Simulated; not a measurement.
# What HfTe2 in P4_2/nmc, a phase reached by a soft mode distorts into, part 2 of 2

Aim: this structure of HfTe2 in P4_2/nmc, a phase reached by a soft mode is to be tested for unstable modes, and one is followed downhill.

DFT PBEsol, scalar-relativistic, plane waves, PAW; PAW set soft_1.

So far. Step 4 (The mode frozen in, largest atomic shift 0.22 Å): The run ends at a pressure of 0.07 GPa, with forces up to 0.22 eV/Å. Step 5 (Energy along the mode, all amplitudes (two of the runs …): The lowest of the steps tried is at 0.22 Å, 2.84 meV/atom below the parent; the bottom of the well need not coincide with a step.

The structure was built from a prototype and need not be the compound's stable phase.

## Step 6: Relaxing from the distorted cell

Starting from the lowest point found, all atoms and the cell are let go, so that strain and other modes of the same symmetry can join in.

input.yaml

```yaml
crystal:
  lattice:
    - [4.9090731422, 0.0, 0.0]
    - [0.0, 4.9090731422, 0.0]
    - [0.0, 0.0, 7.1995072416]
  atoms:
    - { symbol: Hf, position: [0.5191073934, 0.5191073934, 0.5] }
    - { symbol: Hf, position: [0.0191073934, 0.0191073934, 0.0] }
    - { symbol: Te, position: [0.0153696818, 0.4579030281, 0.7067918075] }
    - { symbol: Te, position: [0.4579030281, 0.0153696818, 0.2932081925] }
    - { symbol: Te, position: [-0.0420969719, 0.5153696818, 0.2067918075] }
    - { symbol: Te, position: [0.5153696818, -0.0420969719, 0.7932081925] }
kpoints:
  mp_grid: { grid: [8, 8, 6] }
hamiltonian:
  xc: pbesol
  pseudopotentials: { kind: paw, paw: { folder: soft_1 }, xc_functional: pbe }
scf:
  occupations: { method: methfessel_paxton, width: 0.2 }
output:
  forces: true
  stress: true
  eigenvalues: true
relax:
  adjacent_minimum: "off"
  f_tol: 0.002
  max_steps: 120
  cell: { stress_tol: 0.03 }
```

Run with:

```console
$ dft run input.yaml --threads 4 --pin off --max-ram 10240MiB --backend cpu --events-out ev --progress --plain --runs-dir out
```

Numbers of over 12 decimals in the logs are rounded to 6 here.

The log of the run:

```text
[...]
Crystal: 6 atoms, lattice volume = 173.501 Å³
Basis set: ecut = 420 eV, 3421 PW (Γ), exchange–correlation on 72×72×100 points (8 copies of the dense FFT grid, shifted against one another)
Bands: 70, of which v1, the nominal top of the filled ones, is band 58 counted from 1 (57 counted from 0)
Symmetry: 4 space group operations
[...]
k-points: 84 of 384 (time reversal used)
[...]
SCF iter   1: F=—  HF=-58811.860059 eV  |F-HF|=—  |Δ(HF+E_count)|=         —  Δρ=8.07e-2  dr2=2.91e1  ethr=3.10e-3  ⟨swp⟩=6.1  Hψ=20636  notcnv=0
[...]
SCF iter  11: F=-58806.891322 eV  HF=-58806.891322 eV  |F-HF|=1.54e-9  |Δ(HF+E_count)|=   1.06e-7  S|Δr|=    0.00e0  Δρ=1.29e-6  dr2=4.16e-9  ethr=8.62e-11  ⟨swp⟩=4.3  Hψ=19295  notcnv=0
SCF 1 converged in 11 iterations: F = -58806.891322 eV  dr2 = 4.16e-9
[...]
relax step   1: F+E_penalty+E_count = -58806.89132206 eV  Δ(F+E_penalty+E_count) = +0.000e0 eV  max|allowed force component| = 2.177e-1 eV/Å  Δτ_max = 0.0000 Å  P = +0.069 GPa  Ω = 173.501 Å³  (11 SCF iters, dr2 threshold 1.00e-7 eV, accepted)
Crystal: 6 atoms, lattice volume = 174.523 Å³
Basis set: ecut = 420 eV, 3427 PW (Γ), exchange–correlation on 72×72×100 points (8 copies of the dense FFT grid, shifted against one another)
[...]
iter 1 solved again at ethr=2.68e-5 eV; its pass at ethr=3.10e-3 eV (dr2=3.11e-2 eV) is discarded
[...]
SCF iter   7: F=-58806.906638 eV  HF=-58806.906638 eV  |F-HF|=8.45e-9  |Δ(HF+E_count)|=   1.47e-7  S|Δr|=    0.00e0  Δρ=4.76e-6  dr2=1.76e-8  ethr=5.17e-10  ⟨swp⟩=7.2  Hψ=31334  notcnv=0
SCF 2 converged in 7 iterations: F = -58806.906638 eV  dr2 = 1.76e-8
relax step   2: F+E_penalty+E_count = -58806.90663773 eV  Δ(F+E_penalty+E_count) = -1.532e-2 eV  max|allowed force component| = 1.356e-1 eV/Å  Δτ_max = 0.0927 Å  P = +0.049 GPa  Ω = 174.523 Å³  energy of the carried Pulay correction = -2.259e-4 eV  (7 SCF iters, dr2 threshold 6.00e-7 eV, accepted)
Crystal: 6 atoms, lattice volume = 174.550 Å³
Basis set: ecut = 420 eV, 3423 PW (Γ), exchange–correlation on 72×72×100 points (8 copies of the dense FFT grid, shifted against one another)
[...]
SCF iter   6: F=-58806.923135 eV  HF=-58806.923135 eV  |F-HF|=1.57e-8  |Δ(HF+E_count)|=   7.50e-8  S|Δr|=    0.00e0  Δρ=6.84e-6  dr2=3.81e-8  ethr=5.17e-10  ⟨swp⟩=6.8  Hψ=26665  notcnv=0
SCF 3 converged in 6 iterations: F = -58806.923135 eV  dr2 = 3.81e-8
[...]
relax step   3: F+E_penalty+E_count = -58806.92313515 eV  Δ(F+E_penalty+E_count) = -1.650e-2 eV  max|allowed force component| = 6.880e-2 eV/Å  Δτ_max = 0.0249 Å  P = -0.042 GPa  Ω = 174.550 Å³  energy of the carried Pulay correction = -2.319e-4 eV  (6 SCF iters, dr2 threshold 6.00e-7 eV, accepted)
[...]
relax step   4: F+E_penalty+E_count = -58806.93734098 eV  Δ(F+E_penalty+E_count) = -1.421e-2 eV  max|allowed force component| = 6.029e-2 eV/Å  Δτ_max = 0.0546 Å  P = -0.039 GPa  Ω = 174.813 Å³  energy of the carried Pulay correction = -2.896e-4 eV  (6 SCF iters, dr2 threshold 2.96e-7 eV, accepted)
[...]
relax step   5: F+E_penalty+E_count = -58806.95310751 eV  Δ(F+E_penalty+E_count) = -1.577e-2 eV  max|allowed force component| = 1.033e-1 eV/Å  Δτ_max = 0.1950 Å  P = -0.187 GPa  Ω = 175.562 Å³  energy of the carried Pulay correction = -4.532e-4 eV  (8 SCF iters, dr2 threshold 2.27e-7 eV, accepted)
[...]
relax step   6: F+E_penalty+E_count = -58806.96377216 eV  Δ(F+E_penalty+E_count) = -1.066e-2 eV  max|allowed force component| = 1.856e-2 eV/Å  Δτ_max = 0.0272 Å  P = +0.020 GPa  Ω = 175.098 Å³  energy of the carried Pulay correction = -3.521e-4 eV  (6 SCF iters, dr2 threshold 6.00e-7 eV, accepted)
[...]
relax step   7: F+E_penalty+E_count = -58806.96419009 eV  Δ(F+E_penalty+E_count) = -4.179e-4 eV  max|allowed force component| = 3.274e-3 eV/Å  Δτ_max = 0.0044 Å  P = +0.013 GPa  Ω = 175.120 Å³  energy of the carried Pulay correction = -3.569e-4 eV  (5 SCF iters, dr2 threshold 7.89e-8 eV, accepted)
[...]
relax step   8: F+E_penalty+E_count = -58806.96421046 eV  Δ(F+E_penalty+E_count) = -2.037e-5 eV  max|allowed force component| = 3.813e-4 eV/Å  Δτ_max = 0.0015 Å  P = +0.012 GPa  Ω = 175.131 Å³  energy of the carried Pulay correction = -3.592e-4 eV  (5 SCF iters, dr2 threshold 5.72e-9 eV, accepted)
Basis set: ecut = 420 eV, 3435 PW (Γ), exchange–correlation on 72×72×96 points (8 copies of the dense FFT grid, shifted against one another)
[...]
SCF iter   1: F=—  HF=-58806.964345 eV  |F-HF|=—  |Δ(HF+E_count)|=         —  Δρ=1.40e-4  dr2=8.12e-7  ethr=6.47e-7  ⟨swp⟩=3.0  Hψ=36719  notcnv=0
eigensolver tolerance schedule: the retry pair's looser diagonalisation over-reported the residual by 923.85 of it (diagonalisation noise at 0.24 of the residual, at the tolerance the schedule requests for it); recorded, not acted on — ethr = c·dr2/N_el stays at c = 1.0e-1
[...]
SCF iter   2: F=—  HF=-58806.964600 eV  |F-HF|=—  |Δ(HF+E_count)|=   2.54e-4  S|Δr|=    0.00e0  Δρ=8.43e-6  dr2=8.06e-8  ethr=7.00e-10  ⟨swp⟩=2.0  Hψ=10819  notcnv=0
[...]
SCF iter   7: F=-58806.964600 eV  HF=-58806.964600 eV  |F-HF|=2.18e-11  |Δ(HF+E_count)|=  2.91e-11  S|Δr|=    0.00e0  Δρ=2.74e-8  dr2=1.53e-12  ethr=1.00e-12  ⟨swp⟩=6.0  Hψ=27715  notcnv=0
SCF 9 converged in 7 iterations: F = -58806.964600 eV  dr2 = 1.53e-12
relax step   9: F+E_penalty+E_count = -58806.96459952 eV  Δ(F+E_penalty+E_count) = -3.891e-4 eV  max|allowed force component| = 4.525e-4 eV/Å  Δτ_max = 0.0000 Å  P = +0.013 GPa  Ω = 175.131 Å³  stress off target by 1.43e-2 GPa  SCF on the basis re-selected at this cell (its energy is not comparable with the rows above)  (7 SCF iters)
basis re-selected at this cell: Δ(F+E_penalty+E_count) = -3.891e-4 eV, ΔP = +0.001 GPa vs the last step (what re-selecting the basis moved, of the pressure what is left beyond the Pulay correction that the steps carried, after the strain that the cell walked since its last selection, with what the two solves' SCF thresholds leave and, on support functions, any second-order correction that the steps lacked; it is no measure of the basis error at this ecutwfc). The dense FFT grid was sized anew with the basis: this SCF ran on 36×36×48 points, the steps before it on 36×36×50, so part of this shift can come from that change (see relax.cell in the input reference). [rest of the remark cut]
SCF converged after 7 iterations
[...]
Free energy (F): -58806.964600 eV
[...]
Internal energy: -58806.972532 eV  (E = F + TS)
E sigma→0 (E₀):  -58806.966583 eV
Entropy (-TS):   0.007933 eV (1.322 meV/atom)
Fermi energy:    11.593638 eV
[...]
--- Forces (eV/Å), atoms counted from 1 ---
  atom   1  Hf    -0.00020295    -0.00020295     0.00000000
  atom   2  Hf    -0.00020295    -0.00020295     0.00000000
  atom   3  Te     0.00017922     0.00002276    -0.00045254
  atom   4  Te     0.00002276     0.00017922     0.00045254
  atom   5  Te     0.00002276     0.00017922    -0.00045254
  atom   6  Te     0.00017922     0.00002276     0.00045254
  max |Σ_I F_I| component: 1.96e-6 eV/Å
--- Stress (GPa, compression-positive) ---
        0.012577      -0.001720       0.000000
       -0.001720       0.012577       0.000000
        0.000000       0.000000       0.013220
  P = ⅓ Tr σ = 0.0128 GPa (0.128 kbar)
--- Band table (eV; the first three rows and the last of 84) ---
  k-point 0: bands = [... 54 lower, 10.0989, 11.0074, 11.4198, 11.5964, 11.9005, 11.9856, 12.2712, 13.0533, ... 8 higher]
  k-point 1: bands = [... 54 lower, 10.0401, 11.0023, 11.4073, 11.4409, 11.5933, 12.1171, 12.2833, 13.0847, ... 8 higher]
  k-point 2: bands = [... 54 lower, 9.8703, 10.5484, 11.2149, 11.5088, 11.5638, 12.0684, 12.3572, 12.5793, ... 8 higher]
  k-point 83: bands = [... 54 lower, 10.2077, 10.2077, 10.5090, 10.5090, 12.5771, 12.5771, 13.3771, 13.3771, ... 8 higher]
--- Relaxed structure (8 steps of the walk, 8 accepted, 1 SCFs on fresh bases) ---
  F+E_penalty+E_count = -58806.96459952 eV   max|allowed force component| = 4.525e-4 eV/Å   (the final SCF, on the basis selected at the relaxed cell)
  cell:  # Å, volume = 175.1309 Å³
    - [4.969457, 6.956750065472211e-5, 0.0]
    - [6.956750065472211e-5, 4.969457, 0.0]
    - [0.0, 0.0, 7.091613]
  atoms:
    - { symbol: Hf, position: [0.543055, 0.543055, 0.500000] }
    - { symbol: Hf, position: [0.043055, 0.043055, -6.425341504682522e-19] }
    - { symbol: Te, position: [0.034079, 0.415245, 0.679633] }
    - { symbol: Te, position: [0.415245, 0.034079, 0.320367] }
    - { symbol: Te, position: [-0.084755, 0.534079, 0.179633] }
    - { symbol: Te, position: [0.534079, -0.084755, 0.820367] }
```

Run time: 5.6 min. Hardware: 4 threads of Arm Neoverse V1, shared host; peak memory 1.1 GiB.

Relaxation path:

```tsv
step	energy less that of the first step (eV)	largest force component (eV/Å)	pressure (GPa)	volume (Å³)
1	0.0000	0.2177	0.07	173.50
2	-0.0153	0.1356	0.05	174.52
3	-0.0318	0.0688	-0.04	174.55
4	-0.0460	0.0603	-0.04	174.81
5	-0.0618	0.1033	-0.19	175.56
6	-0.0724	0.0186	0.02	175.10
7	-0.0729	0.0033	0.01	175.12
8	-0.0729	0.0004	0.01	175.13
9*	-0.0733	0.0005	0.01	175.13
```

Relaxation steps marked * repeat the geometry before them on a plane-wave basis chosen anew for their cell, so energy and pressure can jump there.

The run keeps the 4 symmetry operations that it works with, so distortions that break them were not tested.

```tsv
conventional cell, symmetrised	before	after	change
a (Å)	7.200	7.092	-1.5 %
b (Å)	6.942	7.028	+1.2 %
c (Å)	6.942	7.028	+1.2 %
volume (Å³/atom)	28.92	29.19	+0.9 %
```

The atoms that moved most (Å, as changes of fractional coordinates times the final cell):

```tsv
atom	dx	dy	dz	length
Te6	0.093	-0.212	0.193	0.301
Te5	-0.212	0.093	-0.193	0.301
Te3	0.093	-0.212	-0.193	0.301
Te4	-0.212	0.093	0.193	0.301
Hf1	0.119	0.119	0.000	0.168
Hf2	0.119	0.119	0.000	0.168
```

The relaxed structure:

```xyz
6
Lattice="4.9695 0.0001 0.0000 0.0001 4.9695 0.0000 0.0000 0.0000 7.0916" Properties=species:S:1:pos:R:3 pbc="T T T"
Hf    2.6987    2.6987    3.5458
Hf    0.2140    0.2140    0.0000
Te    0.1694    2.0635    4.8197
Te    2.0635    0.1694    2.2719
Te   -0.4211    2.6541    1.2739
Te    2.6541   -0.4211    5.8177
```

Numbers from this step:

```yaml
pressure: 0.01279 GPa
volume_per_atom: 29.19 Å³
```

The distorted start has space group Aea2; the relaxation ends in Aea2.

## Step 7: The new phase in its own primitive cell

The relaxed structure is symmetrised, reduced to its primitive cell and relaxed tightly, as its phonons need.

input.yaml, the sections that differ from step 6:

```yaml
crystal:
  lattice:
    - [7.0916131312, 0.0, 0.0]
    - [0.0, 3.5138874324, 3.5139858157]
    - [0.0, -3.5138874324, 3.5139858157]
  atoms:
    - { symbol: Hf, position: [0.5, 0.5430552684, 0.5430552684] }
    - { symbol: Hf, position: [0.0, 0.0430552684, 0.0430552684] }
    - { symbol: Te, position: [0.6796327357, 0.0340793902, 0.4152454447] }
    - { symbol: Te, position: [0.3203672643, 0.4152454447, 0.0340793902] }
    - { symbol: Te, position: [0.1796327357, 0.9152454447, 0.5340793902] }
    - { symbol: Te, position: [0.8203672643, 0.5340793902, 0.9152454447] }
kpoints:
  mp_grid: { grid: [6, 8, 8] }
relax:
  adjacent_minimum: "off"
  f_tol: 0.001
  max_steps: 60
  cell: { stress_tol: 0.01 }
# hamiltonian, scf, output: as in step 6
```

The log of the run:

```text
[...]
Crystal: 6 atoms, lattice volume = 175.131 Å³
Basis set: ecut = 420 eV, 3435 PW (Γ), exchange–correlation on 96×72×72 points (8 copies of the dense FFT grid, shifted against one another)
Bands: 70, of which v1, the nominal top of the filled ones, is band 58 counted from 1 (57 counted from 0)
Symmetry: 4 space group operations
[...]
k-points: 84 of 384 (time reversal used)
[...]
cell:  # Å, volume = 175.1598 Å³
    - [7.092030, 0.0, 0.0]
    - [0.0, 3.514177, 3.514068]
    - [0.0, -3.514177, 3.514068]
  atoms:
    - { symbol: Hf, position: [0.5, 0.543068, 0.543068] }
    - { symbol: Hf, position: [0.0, 0.043068, 0.043068] }
    - { symbol: Te, position: [0.679611, 0.034083, 0.415229] }
    - { symbol: Te, position: [0.320389, 0.415229, 0.034083] }
    - { symbol: Te, position: [0.179611, 0.915229, 0.534083] }
    - { symbol: Te, position: [0.820389, 0.534083, 0.915229] }
[key lines of the parts left out:]
SCF converged after 6 iterations
Free energy (F): -58806.964601 eV
Fermi energy:    11.591089 eV
P = ⅓ Tr σ = 0.0011 GPa (0.011 kbar)
```

Wall time 2.5 min (4 threads); peak memory 1.1 GiB; 9.8 min of CPU time.

Little changed from the start: no atom moved by 0.005 Å and no cell edge by 0.1 %.

Numbers from this step:

| Quantity | Value |
| --- | --- |
| pressure | 0.001112 GPa |

The largest force component left is 0.20 meV/Å and the pressure is 0.001 GPa, within the tolerances set. The cell now holds 29.19 Å³/atom.

## Step 8: Modes of the new phase

A relaxed structure may still be a saddle point, so its zone-centre modes are computed. No field response is asked, since the mesh shows no gap.

input.yaml, the sections that differ from step 7:

```yaml
crystal:
  lattice:
    - [7.092029585, 0.0, 0.0]
    - [0.0, 3.5141771983, 3.5140678161]
    - [0.0, -3.5141771983, 3.5140678161]
  atoms:
    - { symbol: Hf, position: [0.5, 0.5430675062, 0.5430675062] }
    - { symbol: Hf, position: [0.0, 0.0430675062, 0.0430675062] }
    - { symbol: Te, position: [0.6796109793, 0.0340831272, 0.4152294698] }
    - { symbol: Te, position: [0.3203890207, 0.4152294698, 0.0340831272] }
    - { symbol: Te, position: [0.1796109793, 0.9152294698, 0.5340831272] }
    - { symbol: Te, position: [0.8203890207, 0.5340831272, 0.9152294698] }
output:
  eigenvalues: true
phonons:
  method: dfpt
# kpoints, hamiltonian, scf: as in step 7
# relax: removed
```

The log of the run:

```text
Engine: dft, aarch64-unknown-linux-gnu
Pseudopotentials: kind: paw
Pseudopotential: Hf, paw, valence charge 26, recommended cutoff 420 eV (normal), soft_1/Hf.paw
Pseudopotential: Te, paw, valence charge 16, recommended cutoff 420 eV (normal), soft_1/Te.paw
Functional definition: PBEsol
  exchange = pbesol_x
  correlation = pbesol_c
Crystal: 6 atoms, lattice volume = 175.160 Å³
Basis set: ecut = 420 eV, 3435 PW (Γ), exchange–correlation on 96×72×72 points (8 copies of the dense FFT grid, shifted against one another)
Bands: 70, of which v1, the nominal top of the filled ones, is band 58 counted from 1 (57 counted from 0)
Symmetry: 4 space group operations
k-points: 196 of 384 (irreducible under 1 space group operation, time reversal used)
Non-local potential: Hf, projectors of the file, l = 0: 3, l = 1: 2, l = 2: 2, l = 3: 3
Non-local potential: Te, projectors of the file, l = 0: 2, l = 1: 2, l = 2: 2, l = 3: 1
PAW form: soft (Blöchl's): semilocal exchange-correlation on the pseudo side does not see the compensation charge
PAW frozen core: Hf, regenerated for the run's functional, and the local potential with it (the file was generated under x = pbe(κ = 0.804, μ = 0.219515), c = pbe(β = 0.066725))
PAW frozen core: Te, regenerated for the run's functional, and the local potential with it (the file was generated under x = pbe(κ = 0.804, μ = 0.219515), c = pbe(β = 0.066725))
PAW one-centre angular grid: Hf, 590 points (default); XC on 64 Gauss nodes
PAW one-centre angular grid: Te, 590 points (default); XC on 64 Gauss nodes
Initial density: superposition of atomic densities (chi_scale 0.1, normalization cell, long waves kept (reshape's long-wave potential 0.00 eV rms))
Initial wavefunctions: pseudopotential atomic-orbital guess
Functional: x = pbesol(κ = 0.804, μ = 0.123457), c = pbesol(β = 0.046)
SCF iter   1: F=—  HF=-58812.255266 eV  |F-HF|=—  |Δ(HF+E_count)|=         —  Δρ=8.39e-2  dr2=3.22e1  ethr=3.10e-3  ⟨swp⟩=6.1  Hψ=48363  notcnv=0
preconditioner: auto → LDOS  [metal: Δε(μ)=0.009 eV  Ē_g=12.591 eV  σ=0.200 eV  W_gap=0.04  n_scr=48 (ndim 8)  ℏωp=21.7 eV  f_vac=0.034  D(μ)=3.98/eV (n_scr^D=28)  β→1.0]
SCF iter   2: F=—  HF=-58810.018221 eV  |F-HF|=—  |Δ(HF+E_count)|=    2.24e0  S|Δr|=    0.00e0  Δρ=5.53e-2  dr2=1.03e1  ethr=3.10e-3  ⟨swp⟩=4.1  Hψ=32590  notcnv=0  defer=614
preconditioner: auto → Resta (q_TF=auto, 2.547 Å⁻¹)  ε∞=5.3  [insulator: Δε(μ)=0.351 eV  Ē_g=10.511 eV  σ=0.200 eV  W_gap=0.96  n_scr=48 (ndim 8)  ℏωp=21.7 eV  f_vac=0.038  D(μ)=-0.01/eV (n_scr^D=0)  ε∞_Penn≈5.3  β→0.5]
SCF iter   3: F=—  HF=-58807.075649 eV  |F-HF|=—  |Δ(HF+E_count)|=    2.94e0  S|Δr|=    0.00e0  Δρ=1.30e-2  dr2=6.72e-1  ethr=3.10e-3  ⟨swp⟩=3.1  Hψ=28295  notcnv=0  defer=644
SCF iter   4: F=—  HF=-58806.974730 eV  |F-HF|=—  |Δ(HF+E_count)|=   1.01e-1  S|Δr|=    0.00e0  Δρ=5.94e-3  dr2=1.03e-1  ethr=5.80e-4  ⟨swp⟩=1.5  Hψ=15804  notcnv=0  defer=644
SCF iter   5: F=—  HF=-58806.974383 eV  |F-HF|=—  |Δ(HF+E_count)|=   3.47e-4  S|Δr|=    0.00e0  Δρ=3.02e-3  dr2=3.68e-2  ethr=8.91e-5  ⟨swp⟩=2.0  Hψ=19005  notcnv=0  defer=644
SCF iter   6: F=—  HF=-58806.965013 eV  |F-HF|=—  |Δ(HF+E_count)|=   9.37e-3  S|Δr|=    0.00e0  Δρ=1.01e-3  dr2=4.60e-3  ethr=3.17e-5  ⟨swp⟩=2.0  Hψ=18597  notcnv=0  defer=644
SCF iter   7: F=—  HF=-58806.964569 eV  |F-HF|=—  |Δ(HF+E_count)|=   4.43e-4  S|Δr|=    0.00e0  Δρ=2.85e-4  dr2=3.17e-4  ethr=3.96e-6  ⟨swp⟩=2.0  Hψ=18942  notcnv=0  defer=634
SCF iter   8: F=—  HF=-58806.964620 eV  |F-HF|=—  |Δ(HF+E_count)|=   5.09e-5  S|Δr|=    0.00e0  Δρ=1.22e-4  dr2=7.62e-5  ethr=2.73e-7  ⟨swp⟩=2.9  Hψ=25177  notcnv=0  defer=632
SCF iter   9: F=—  HF=-58806.964612 eV  |F-HF|=—  |Δ(HF+E_count)|=   8.11e-6  S|Δr|=    0.00e0  Δρ=2.36e-5  dr2=1.79e-6  ethr=6.57e-8  ⟨swp⟩=2.0  Hψ=15395  notcnv=0  defer=632
SCF iter  10: F=—  HF=-58806.964601 eV  |F-HF|=—  |Δ(HF+E_count)|=   1.10e-5  S|Δr|=    0.00e0  Δρ=8.51e-6  dr2=3.14e-7  ethr=1.55e-9  ⟨swp⟩=2.0  Hψ=25123  notcnv=0  defer=675
SCF iter  11: F=—  HF=-58806.964601 eV  |F-HF|=—  |Δ(HF+E_count)|=   1.26e-8  S|Δr|=    0.00e0  Δρ=1.42e-6  dr2=3.59e-9  ethr=2.71e-10  ⟨swp⟩=2.0  Hψ=15722  notcnv=0  defer=675
SCF iter  12: F=—  HF=-58806.964601 eV  |F-HF|=—  |Δ(HF+E_count)|=   1.98e-9  S|Δr|=    0.00e0  Δρ=3.55e-7  dr2=3.29e-10  ethr=3.09e-12  ⟨swp⟩=3.0  Hψ=27227  notcnv=0  defer=675
SCF iter  13: F=—  HF=-58806.964601 eV  |F-HF|=—  |Δ(HF+E_count)|=  2.91e-11  S|Δr|=    0.00e0  Δρ=1.05e-7  dr2=1.91e-11  ethr=1.00e-12  ⟨swp⟩=2.0  Hψ=24361  notcnv=0  defer=675
SCF iter  14: F=-58806.964601 eV  HF=-58806.964601 eV  |F-HF|=2.91e-11  |Δ(HF+E_count)|=  4.37e-11  S|Δr|=    0.00e0  Δρ=3.36e-8  dr2=2.61e-12  ethr=1.00e-12  ⟨swp⟩=14.9  Hψ=82679  notcnv=0
SCF 1 converged in 14 iterations: F = -58806.964601 eV  dr2 = 2.61e-12
[...]
DFPT response loops at Γ: preconditioner auto → Kerker (q_TF=auto, 2.547 Å⁻¹) (partly filled bands, converged f_vac=0.054); β = 1.00, the filter's whole step (`scf.mixing.beta` (0.50) is not read by the response loops under this deck's `scf.mixing.preconditioner`; to damp them name `kerker` or `kerker_dos`, under which they read `scf.mixing.beta`, and type it under 1.00, their step now; both keys bind the ground state too); Broyden in place of MSR1
```

Run time: 10 min. Hardware: 4 threads; peak memory 6.1 GiB.

The run was cut off at the time limit after its SCF cycle had converged; no result of it is taken.

The program's message: “Warning:”

## Step 9: Outcome

```
unstable mode of the parent                                                      : q = (0, 0, 0), 31i cm⁻¹
depth at the lowest point sampled                                                : 2.84 meV/atom
largest atomic shift at that point                                               : 0.22 Å
space group reached (within 0.01 Å)                                              : Aea2
energy gained over the parent (first relaxation, on the mesh of the frozen mode) : 15.3 meV/atom
volume per atom, phase reached                                                   : 29.2 Å³
```

Along this mode the structure falls into Aea2, 15.3 meV/atom below the parent. At the parent's cell the well is 2.841 meV/atom deep on the steps tried, with its lowest point at a shift of 0.22 Å. Relaxing atoms and cell changes the gain by +12.42 meV/atom against the lowest step (energies at zero smearing). Most of the total comes from this relaxation. The modes of the phase reached were not computed on this path. Each path keeps the symmetry of its pattern, so a lower phase may lie along a pattern not tried. With no gap, or one that is small against the smearing, the frequencies hang on the k mesh and the smearing, most of all near Kohn anomalies. A semilocal functional can close a gap that the real compound would have, so the metallic treatment may be an artefact of the level. Spin-orbit coupling is left out, which can matter for the heavy elements here. The PAW files were made for PBE and serve the other functionals too. The starting cell was built on a prototype and not taken from a measurement, so the phase need not exist.

[Logs are printed without paths, hosts, clocks, repeated set-up lines and the standing remarks that a program may print on its own settings, such as how far it seeks lower states.]

[Hosts, paths, dates, database ids (printed as entryN), source tags and the programs' standing remarks are cut or masked in the printed files.]
